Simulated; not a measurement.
# Lattice dynamics of W2CO2 monolayer

How does W2CO2 monolayer vibrate, and is this structure a minimum?

Program: an electronic-structure code. Level of theory: DFT PBE, scalar-relativistic, plane waves, PAW; PAW set soft_1. Results are calculated unless marked as measured.

**1. The starting structure**

The cell holds 5 atoms: 1 C, 2 W and 2 O. Cell: a = 2.900 Å, b = 2.900 Å, c = 20.000 Å, α = 90.0°, β = 90.0°, γ = 120.0°. Vacuum lies along c.

**2. Rough relaxation**

A rough relaxation comes first, because large forces or stress need no tight tolerances yet.

The program solves this slab on a cell height of its own, 32.6 Å, in place of the one typed.

input.yaml reads:

```yaml
crystal:
  lattice:
    - [2.9, 0.0, 0.0]
    - [-1.45, 2.51147, 0.0]
    - [0.0, 0.0, 20.0]
  atoms:
    - { symbol: C, position: [0.0, 0.0, 0.5] }
    - { symbol: W, position: [0.333333, 0.666667, 0.56] }
    - { symbol: W, position: [0.666667, 0.333333, 0.44] }
    - { symbol: O, position: [0.666667, 0.333333, 0.61] }
    - { symbol: O, position: [0.333333, 0.666667, 0.39] }
  periodic: [true, true, false]
kpoints:
  mp_grid: { grid: [9, 9, 1] }
hamiltonian:
  xc: pbe
  pseudopotentials: { kind: paw, paw: { folder: soft_1 } }
scf:
  occupations: { method: gaussian, width: 0.1 }
output:
  forces: true
  stress: true
  eigenvalues: true
relax:
  adjacent_minimum: "off"
  f_tol: 0.05
  max_steps: 80
  cell: { stress_2d_tol: 0.02 }
```

Command:

```console
$ dft run input.yaml --threads 4 --pin off --max-ram 16384MiB --backend cpu --events-out ev --progress --plain --runs-dir out
```

Numbers of over 12 decimals in the logs are rounded to 6 here.

Log:

```text
[...]
cell:  # Å, volume = 273.5003 Å³
    - [3.112467, 0, 0]
    - [-1.556234, 2.695476, 0]
    - [0, 0, 32.6]
  atoms:
    - { symbol: C, position: [0, 0, 0.306748] }
    - { symbol: W, position: [0.333333, 0.666667, 0.340586] }
    - { symbol: W, position: [0.666667, 0.333333, 0.272911] }
    - { symbol: O, position: [0.666667, 0.333333, 0.375454] }
    - { symbol: O, position: [0.333333, 0.666667, 0.238043] }
[key lines of the parts left out:]
SCF converged after 5 iterations
Free energy (F): -22157.000047 eV
Fermi energy:    -5.864767 eV
P = ½ c Tr σ = 0.0030 N/m
```

Wall time 25 s (4 threads of Arm Neoverse V1, shared host); peak memory 0.64 GiB.

Relaxation path:

```csv
step,energy less that of the first step (eV),largest force component (eV/Å),volume (Å³)
1,0.0000,5.1328,237.43
2,-1.7012,2.1163,261.20
3,-1.9943,0.8868,276.17
4,-2.0327,0.0820,273.08
5,-2.0338,0.0438,272.10
6,-2.0338,0.0145,272.40
7,-2.0338,0.0001,272.31
8*,-2.0758,0.0047,272.31
9,-2.0763,0.0036,273.45
10*,-2.0769,0.0034,273.45
11,-2.0769,0.0001,273.50
12*,-2.0769,0.0000,273.50
```

Relaxation steps marked * repeat the geometry before them on a plane-wave basis chosen anew for their cell, so energy and pressure can jump there.

Forces are held to the 12 operations that the run works with; a distortion that breaks them can't arise in this run.

```csv
cell as run,before,after,change
a (Å),2.900,3.112,+7.3 %
b (Å),2.900,3.112,+7.3 %
```

The atoms that moved most (Å, along periodic axes as changes of fractional coordinates times the final cell, across vacuum about the mean position):

```csv
atom,dx,dy,dz,length
W2,0.000,0.000,-0.097,0.097
W3,0.000,0.000,0.097,0.097
O4,0.000,0.000,0.040,0.040
O5,0.000,0.000,-0.040,0.040
```

The relaxed structure:

```cif
data_structure
_symmetry_space_group_name_H-M 'P 1'
_symmetry_Int_Tables_number 1
_cell_length_a 3.1125
_cell_length_b 3.1125
_cell_length_c 32.6000
_cell_angle_alpha 90.000
_cell_angle_beta 90.000
_cell_angle_gamma 120.000
_cell_volume 273.50
loop_
_atom_site_label
_atom_site_type_symbol
_atom_site_fract_x
_atom_site_fract_y
_atom_site_fract_z
_atom_site_occupancy
C1 C 0.00000 0.00000 0.30675 1
W2 W 0.33333 0.66667 0.34059 1
W3 W 0.66667 0.33333 0.27291 1
O4 O 0.66667 0.33333 0.37545 1
O5 O 0.33333 0.66667 0.23804 1
```

This step gave:

```yaml
gap_on_the_k_mesh: 0 eV
area_per_atom: 1.678 Å²
```

The relaxation ends with a largest force component of 4.6e-5 eV/Å.

**3. Relaxation**

The cell and atoms are relaxed, since residual forces and stress would shift the frequencies.

input.yaml reads:

```yaml
crystal:
  lattice:
    - [3.1124671354, 0.0, 0.0]
    - [-1.5562335677, 2.6954756077, 0.0]
    - [0.0, 0.0, 32.6]
  atoms:
    - { symbol: C, position: [0.0, 0.0, 0.3067484663] }
    - { symbol: W, position: [0.3333333333, 0.6666666667, 0.3405855717] }
    - { symbol: W, position: [0.6666666667, 0.3333333333, 0.2729113609] }
    - { symbol: O, position: [0.6666666667, 0.3333333333, 0.3754535192] }
    - { symbol: O, position: [0.3333333333, 0.6666666667, 0.2380434133] }
  periodic: [true, true, false]
kpoints:
  mp_grid: { grid: [15, 15, 1] }
hamiltonian:
  xc: pbe
  pseudopotentials: { kind: paw, paw: { folder: soft_1 } }
scf:
  occupations: { method: gaussian, width: 0.1 }
output:
  forces: true
  stress: true
  eigenvalues: true
  write_density: true
  write_potential: true
  elf: true
  volumetric_format: npy
relax:
  adjacent_minimum: "off"
  f_tol: 0.005
  max_steps: 80
  cell: { stress_2d_tol: 0.02 }
```

Log:

```text
[...]
Crystal: 5 atoms, lattice volume = 273.500 Å³
Basis set: ecut = 420 eV, 5317 PW (Γ), exchange–correlation on 48×48×450 points (8 copies of the dense FFT grid, shifted against one another)
Bands: 27, of which v1, the nominal top of the filled ones, is band 22 counted from 1 (21 counted from 0)
Symmetry: 12 space group operations
[...]
k-points: 27 of 225
[...]
SCF iter   1: F=—  HF=-22162.519766 eV  |F-HF|=—  |Δ(HF+E_count)|=         —  Δρ=7.99e-2  dr2=2.13e1  ethr=3.10e-3  ⟨swp⟩=14.2  Hψ=5819  notcnv=0
[...]
SCF iter  11: F=-22156.993799 eV  HF=-22156.993799 eV  |F-HF|=1.46e-11  |Δ(HF+E_count)|=   9.03e-9  Δρ=2.69e-7  dr2=1.56e-10  ethr=2.76e-12  ⟨swp⟩=12.4  Hψ=6984  notcnv=0
SCF 1 converged in 11 iterations: F = -22156.993799 eV  dr2 = 1.56e-10
[...]
relax step   1: F+E_penalty+E_count = -22156.99379856 eV  Δ(F+E_penalty+E_count) = +0.000e0 eV  max|allowed force component| = 9.700e-2 eV/Å  Δτ_max = 0.0000 Å  P = -0.129 N/m  Ω = 273.500 Å³  fix = [c, alpha, beta]  reactions: c -0.000 N/m  (11 SCF iters, dr2 threshold 1.00e-7 eV, accepted)
Crystal: 5 atoms, lattice volume = 272.894 Å³
Basis set: ecut = 420 eV, 5305 PW (Γ), exchange–correlation on 48×48×450 points (8 copies of the dense FFT grid, shifted against one another)
[...]
SCF iter   4: F=-22156.994010 eV  HF=-22156.994010 eV  |F-HF|=4.95e-8  |Δ(HF+E_count)|=   2.15e-7  Δρ=5.85e-6  dr2=5.69e-8  ethr=1.14e-9  ⟨swp⟩=23.3  Hψ=9937  notcnv=0
SCF 2 converged in 4 iterations: F = -22156.994010 eV  dr2 = 5.69e-8
relax step   2: F+E_penalty+E_count = -22156.99401002 eV  Δ(F+E_penalty+E_count) = -2.115e-4 eV  max|allowed force component| = 7.735e-2 eV/Å  Δτ_max = 0.0064 Å  P = +0.028 N/m  Ω = 272.894 Å³  energy of the carried Pulay correction = +2.944e-4 eV  fix = [c, alpha, beta]  (4 SCF iters, dr2 threshold 5.00e-7 eV, rejected (line search))
Crystal: 5 atoms, lattice volume = 273.228 Å³
[...]
SCF iter   8: F=-22156.994194 eV  HF=-22156.994194 eV  |F-HF|=5.09e-11  |Δ(HF+E_count)|=  9.46e-11  Δρ=2.23e-8  dr2=1.29e-12  ethr=1.00e-12  ⟨swp⟩=14.3  Hψ=6012  notcnv=0
SCF 3 converged in 8 iterations: F = -22156.994194 eV  dr2 = 1.29e-12
relax step   3: F+E_penalty+E_count = -22156.99419402 eV  Δ(F+E_penalty+E_count) = -3.955e-4 eV  max|allowed force component| = 5.333e-4 eV/Å  Δτ_max = 0.0027 Å  P = -0.002 N/m  Ω = 273.228 Å³  energy of the carried Pulay correction = +1.323e-4 eV  fix = [c, alpha, beta]  reactions: c -0.000 N/m  (8 SCF iters, accepted)
[...]
SCF iter   4: F=-22156.994043 eV  HF=-22156.994043 eV  |F-HF|=6.55e-11  |Δ(HF+E_count)|=  6.44e-10  Δρ=5.02e-8  dr2=3.58e-12  ethr=1.00e-12  ⟨swp⟩=15.3  Hψ=7263  notcnv=0
SCF 4 converged in 4 iterations: F = -22156.994043 eV  dr2 = 3.58e-12
relax step   4: F+E_penalty+E_count = -22156.99404342 eV  Δ(F+E_penalty+E_count) = +1.506e-4 eV  max|allowed force component| = 5.139e-4 eV/Å  Δτ_max = 0.0000 Å  P = -0.005 N/m  Ω = 273.228 Å³  fix = [c, alpha, beta]  reactions: c -0.000 N/m  stress off target by 5.26e-3 N/m on what of the cell is left free  SCF on the basis re-selected at this cell (its energy is not comparable with the rows above)  (4 SCF iters)
basis re-selected at this cell: Δ(F+E_penalty+E_count) = +1.506e-4 eV, ΔP = -0.003 N/m vs the last step (what re-selecting the basis moved, of the pressure what is left beyond the Pulay correction that the steps carried, after the strain that the cell walked since its last selection, with what the two solves' SCF thresholds leave and, on support functions, any second-order correction that the steps lacked; it is no m [...]
SCF converged after 4 iterations
Free energy (F): -22156.994043 eV
[...]
Internal energy: -22156.985092 eV  (E = F + TS)
E sigma→0 (E₀):  -22156.989568 eV
Entropy (-TS):   -0.008952 eV (-1.790 meV/atom)
Fermi energy:    -5.898485 eV
[...]
--- Forces (eV/Å), atoms counted from 1 ---
  atom   1  C      0.00000000     0.00000000     0.00000000
  atom   2  W      0.00000000    -0.00000000    -0.00051387
  atom   3  W     -0.00000000     0.00000000     0.00051387
  atom   4  O      0.00000000     0.00000000     0.00007022
  atom   5  O      0.00000000    -0.00000000    -0.00007022
  max |Σ_I F_I| component: 1.39e-17 eV/Å
--- 2D stress c σ (N/m, compression-positive) ---
       -0.005261       0.000000       0.000000
        0.000000      -0.005261       0.000000
        0.000000       0.000000      -0.000000
  P = ½ c Tr σ = -0.0053 N/m
--- Band table (eV; the first three rows and the last of 27) ---
  k-point 0: bands = [... 18 lower, -8.6912, -8.6912, -8.4349, -8.4349, -6.6558, -5.1789, -5.1789, -4.4277, ... 1 higher]
  k-point 1: bands = [... 18 lower, -9.1978, -8.6925, -8.0873, -7.9217, -6.6027, -5.1111, -5.1089, -4.3350, ... 1 higher]
  k-point 2: bands = [... 18 lower, -9.7123, -8.6670, -8.0442, -7.3767, -6.3385, -4.9717, -4.8722, -4.0574, ... 1 higher]
  k-point 26: bands = [... 18 lower, -10.4162, -10.4162, -6.5656, -6.4690, -6.4690, -4.0271, -4.0271, -3.3323, ... 1 higher]
--- Relaxed structure (3 steps of the walk, 2 accepted, 1 SCFs on fresh bases) ---
[...]
cell:  # Å, volume = 273.2278 Å³
    - [3.110917, 0, 0]
    - [-1.555458, 2.694133, 0]
    - [0, 0, 32.6]
  atoms:
    - { symbol: C, position: [0, 0, 0.30674846628] }
    - { symbol: W, position: [0.333333, 0.666667, 0.340670] }
    - { symbol: W, position: [0.666667, 0.333333, 0.272827] }
    - { symbol: O, position: [0.666667, 0.333333, 0.375503] }
    - { symbol: O, position: [0.333333, 0.666667, 0.237994] }
```

Wall time 21 s (4 threads); peak memory 0.69 GiB.

Little changed from the start: no atom moved by 0.005 Å and no cell edge by 0.1 %.

This step gave:

```yaml
area_per_atom: 1.676 Å²
```

Valence density in the ac plane at fractional y = 0.333, with atoms of W and O within 0.2 Å of it. It is the smooth field of the valence electrons, not physical close to the nuclei.

Ten steps, logarithmic in the rise over the least value, from '_' (0.0 e/Å³) to '@' (4.8 e/Å³), each cell a mean:
```
________________________________
________________________________
________________________________
________________________________
________________________________
________________________________
________________________________
________________________________
________________________________
________________________________
________________________________
________________________________
________________________________
________________________________
--::......::--++**%%@@@@%%##++==
++++++++++++++++**##%%%%##**++++
++++++++++++++++++********++++++
++==========**##@@@@@@@@@@@@%%**
----======------------------::--
________________________________
________________________________
________________________________
________________________________
________________________________
```
Columns run along a (3.1 Å), rows up along c (32.6 Å). Atoms in or near the plane, at fractional coordinates: W at (0.67, 0.27), O at (0.67, 0.38).

ELF in the ac plane at fractional y = 0.333, with atoms of W and O within 0.2 Å of it. It is the smooth field of the valence electrons, not physical close to the nuclei.

Ten even steps from '0' (0.00) to '9' (0.75), each cell a mean:
```
0000000000000000
0000000000000000
0000000000000000
0000000000000000
0000000000000000
0000000000000000
0000000000000000
0000000000000000
0000000000000000
0000000000000000
0000000000000000
0000000000000000
0000000000000000
0000000011221110
4100136899999997
2233323466666653
5666654434444444
2344323687657874
4666653211111112
0000000000000000
0000000000000000
0000000000000000
0000000000000000
0000000000000000
```
Columns run along a (3.1 Å), rows up along c (32.6 Å). Atoms in or near the plane, at fractional coordinates: W at (0.67, 0.27), O at (0.67, 0.38).

Electrostatic potential energy in the ac plane at fractional y = 0.333, with atoms of W and O within 0.2 Å of it. With pseudopotentials it is smooth inside the atoms' cores, unlike the true potential.

Ten even steps from '0' (-37 eV) to '9' (0 eV), each cell a mean:
```
9999999999999999
9999999999999999
9999999999999999
9999999999999999
9999999999999999
9999999999999999
9999999999999999
9999999999999999
9999999999999999
9999999999999999
9999999999999999
9999999999999999
9999999999999999
9999999999999999
9999999854444579
5433456655445566
6666666655545566
5777763000000002
9999998887777888
9999999999999999
9999999999999999
9999999999999999
9999999999999999
9999999999999999
```
Columns run along a (3.1 Å; values clipped at the 3rd and 97th percentile), rows up along c (32.6 Å). Atoms in or near the plane, at fractional coordinates: W at (0.67, 0.27), O at (0.67, 0.38).

**4. Relaxing to small forces for the phonons**

Phonons need a cell at rest on their own settings, so the relaxation is repeated with tight tolerances on forces and stress on the k mesh and occupations of the first response run.

input.yaml, the sections that differ from step 3:

```yaml
crystal:
  lattice:
    - [3.1109165451, 0.0, 0.0]
    - [-1.5554582726, 2.6941327571, 0.0]
    - [0.0, 0.0, 32.6]
  atoms:
    - { symbol: C, position: [0.0, 0.0, 0.3067484663] }
    - { symbol: W, position: [0.3333333333, 0.6666666667, 0.3406695646] }
    - { symbol: W, position: [0.6666666667, 0.3333333333, 0.2728273679] }
    - { symbol: O, position: [0.6666666667, 0.3333333333, 0.3755026425] }
    - { symbol: O, position: [0.3333333333, 0.6666666667, 0.2379942901] }
  periodic: [true, true, false]
kpoints:
  mp_grid: { grid: [18, 18, 1] }
scf:
  occupations: { method: methfessel_paxton, width: 0.2 }
relax:
  adjacent_minimum: "off"
  f_tol: 0.001
  max_steps: 60
  cell: { stress_2d_tol: 0.002 }
# hamiltonian, output: as in step 3
```

Log:

```text
[...]
Crystal: 5 atoms, lattice volume = 273.228 Å³
Basis set: ecut = 420 eV, 5305 PW (Γ), exchange–correlation on 48×48×450 points (8 copies of the dense FFT grid, shifted against one another)
Bands: 27, of which v1, the nominal top of the filled ones, is band 22 counted from 1 (21 counted from 0)
Symmetry: 12 space group operations
[...]
k-points: 37 of 324
[...]
cell:  # Å, volume = 273.4281 Å³
    - [3.112056, 2.8878085987462693e-11, 0]
    - [-1.556028, 2.695120, 0]
    - [0, 0, 32.6]
  atoms:
    - { symbol: C, position: [0, 0, 0.306748] }
    - { symbol: W, position: [0.333333, 0.666667, 0.340641] }
    - { symbol: W, position: [0.666667, 0.333333, 0.272856] }
    - { symbol: O, position: [0.666667, 0.333333, 0.375438] }
    - { symbol: O, position: [0.333333, 0.666667, 0.238059] }
[key lines of the parts left out:]
SCF converged after 9 iterations
Free energy (F): -22156.991902 eV
Fermi energy:    -5.872749 eV
P = ½ c Tr σ = 0.0001 N/m
```

Wall time 49 s (4 threads); peak memory 0.74 GiB; 3.2 min of CPU time.

Little changed from the start: no atom moved by 0.005 Å and no cell edge by 0.1 %.

This step gave:

* area per atom: 1.677 Å²

ELF in the ac plane at fractional y = 0.333, with atoms of W and O within 0.2 Å of it. It is the smooth field of the valence electrons, not physical close to the nuclei.

Ten even steps from '_' (0.00) to '@' (0.75), each cell a mean:
```
________________________________
________________________________
________________________________
________________________________
________________________________
________________________________
________________________________
________________________________
________________________________
________________________________
________________________________
________________________________
________________________________
________________....::::......__
==..____..--**%%@@@@@@@@@@@@@@##
::::------::--==************++--
++********++====--==============
::--====--::--**%%##****##%%##==
==********++--::..............::
________________________________
________________________________
________________________________
________________________________
________________________________
```
Columns run along a (3.1 Å), rows up along c (32.6 Å). Atoms in or near the plane, at fractional coordinates: W at (0.67, 0.27), O at (0.67, 0.38).

Valence density in the ac plane at fractional y = 0.333, with atoms of W and O within 0.2 Å of it. It is the smooth field of the valence electrons, not physical close to the nuclei.

Ten steps, logarithmic in the rise over the least value, from '0' (0.0 e/Å³) to '9' (4.8 e/Å³), each cell a mean:
```
0000000000000000
0000000000000000
0000000000000000
0000000000000000
0000000000000000
0000000000000000
0000000000000000
0000000000000000
0000000000000000
0000000000000000
0000000000000000
0000000000000000
0000000000000000
0000000000000000
3211123568998754
5555555567887655
5555555556666555
5444446799999986
3344433333333323
0000000000000000
0000000000000000
0000000000000000
0000000000000000
0000000000000000
```
Columns run along a (3.1 Å), rows up along c (32.6 Å). Atoms in or near the plane, at fractional coordinates: W at (0.67, 0.27), O at (0.67, 0.38).

Electrostatic potential energy in the ac plane at fractional y = 0.333, with atoms of W and O within 0.2 Å of it. With pseudopotentials it is smooth inside the atoms' cores, unlike the true potential.

Ten even steps from '_' (-37 eV) to '@' (0 eV), each cell a mean:
```
@@@@@@@@@@@@@@@@@@@@@@@@@@@@@@@@
@@@@@@@@@@@@@@@@@@@@@@@@@@@@@@@@
@@@@@@@@@@@@@@@@@@@@@@@@@@@@@@@@
@@@@@@@@@@@@@@@@@@@@@@@@@@@@@@@@
@@@@@@@@@@@@@@@@@@@@@@@@@@@@@@@@
@@@@@@@@@@@@@@@@@@@@@@@@@@@@@@@@
@@@@@@@@@@@@@@@@@@@@@@@@@@@@@@@@
@@@@@@@@@@@@@@@@@@@@@@@@@@@@@@@@
@@@@@@@@@@@@@@@@@@@@@@@@@@@@@@@@
@@@@@@@@@@@@@@@@@@@@@@@@@@@@@@@@
@@@@@@@@@@@@@@@@@@@@@@@@@@@@@@@@
@@@@@@@@@@@@@@@@@@@@@@@@@@@@@@@@
@@@@@@@@@@@@@@@@@@@@@@@@@@@@@@@@
@@@@@@@@@@@@@@@@@@@@@@@@@@@@@@@@
@@@@@@@@@@@@@@%%++========++##@@
++==----==++****++++====++++****
****************++++++==++++****
++########**--________________::
@@@@@@@@@@@@%%%%%%########%%%%%%
@@@@@@@@@@@@@@@@@@@@@@@@@@@@@@@@
@@@@@@@@@@@@@@@@@@@@@@@@@@@@@@@@
@@@@@@@@@@@@@@@@@@@@@@@@@@@@@@@@
@@@@@@@@@@@@@@@@@@@@@@@@@@@@@@@@
@@@@@@@@@@@@@@@@@@@@@@@@@@@@@@@@
```
Columns run along a (3.1 Å; values clipped at the 3rd and 97th percentile), rows up along c (32.6 Å). Atoms in or near the plane, at fractional coordinates: W at (0.67, 0.27), O at (0.67, 0.38).

The largest force component left is 4.7e-4 meV/Å, within the tolerances set.

[end of part 1 of 2]

[Logs are printed without paths, hosts, clocks, repeated set-up lines and the standing remarks that a program may print on its own settings, such as how far it seeks lower states.]

[Hosts, paths, dates, database ids (printed as entryN), source tags and the programs' standing remarks are cut or masked in the printed files.]
